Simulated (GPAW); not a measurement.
# 1T-NbTe2 monolayer: dipole along the normal against field, fitted and tested on a withheld row

System: 1T-NbTe2 monolayer, 2 Te and 1 Nb in the cell. Cell as run: a = 3.647, b = 3.647, c = 17.719 Å, angles 90.0, 90.0, 120.0°, 3 atoms. From the study “Screening of a field by 1T-NbTe2 monolayer”.

Method: GPAW, PAW setups; layer in a repeated cell with vacuum, relaxation of atoms and in-plane cell; induced dipole against applied field (GPAW 26.7.0). Settings shared by all rows: cutoff 400 eV. The cell holds an odd number of electrons, so without spin polarisation it must come out metallic and without a moment, whatever its true state. The layer's cell and atoms come from the relaxation; spin-orbit coupling and temperature are left out.

The table, with one value held back:

```tsv
field (V/Å)	dipole along the normal (e·Å)
-0.2	-0.0812
-0.1	-0.0406
-0.05	?
0	-0.0007
0.05	0.0203
0.1	0.0406
0.2	0.0812
0.3	0.1219
```

Q: What dipole along the normal should the row at field = -0.05 V/Å hold? Fit a suitable law to the other rows.

**Law.** In a weak field the induced dipole is proportional to the field, so the points should lie on a straight line whose intercept is the permanent dipole. In symbols, p = c0 + c1 F, with dipole along the normal in e·Å.

**Fit.** Least squares on 7 rows: the means are 0.05 for F and 0.0202143 for the value; the sums about the means are Sxx = 0.175 and Sxy = 0.07111. So c1 = Sxy/Sxx = 0.406343 and c0 = 0.0202143 − c1 × 0.05 = -1.0286e-4.

```tsv
field (V/Å)	computed	fit	computed − fit
-0.2	-0.0812	-0.08137	0.00017
-0.1	-0.0406	-0.04074	0.00014
0	-0.0007	-0.00010	-0.00060
0.05	0.0203	0.02021	0.00009
0.1	0.0406	0.04053	0.00007
0.2	0.0812	0.08117	0.00003
0.3	0.1219	0.12180	0.00010
```

The slope, 0.406 e Å²/V, is the response of the cell; times 14.40 eV Å it is a polarisability volume α of 5.85 Å³. Over the cell's area of 11.52 Å², 4πα/A = 6.38 Å, which in a slab model is d (1 − 1/ε).

**Prediction.** At field = -0.05 V/Å the law predicts -0.02042 e·Å. The computed value is -0.0203 e·Å, 0.00012 above the prediction. The row lies between fitted rows, so this is an interpolation. The miss is smaller than the rms residual of the fit, 0.00025.

Wall times in the study that this comes from, which may hold more runs than are used here (GPAW, whole script, PBE, NbTe2, 3 atoms, k-mesh 9×9, cutoff 400 eV): 8 runs, 15 to 48 s each, on 1 thread of Intel Xeon Platinum 8375C at 2.90GHz (Ice Lake), shared host.

[Logs are printed without paths, hosts, clocks, repeated set-up lines and the standing remarks that a program may print on its own settings, such as how far it seeks lower states.]

[Hosts, paths, dates, database ids (printed as entryN), source tags and the programs' standing remarks are cut or masked in the printed files.]
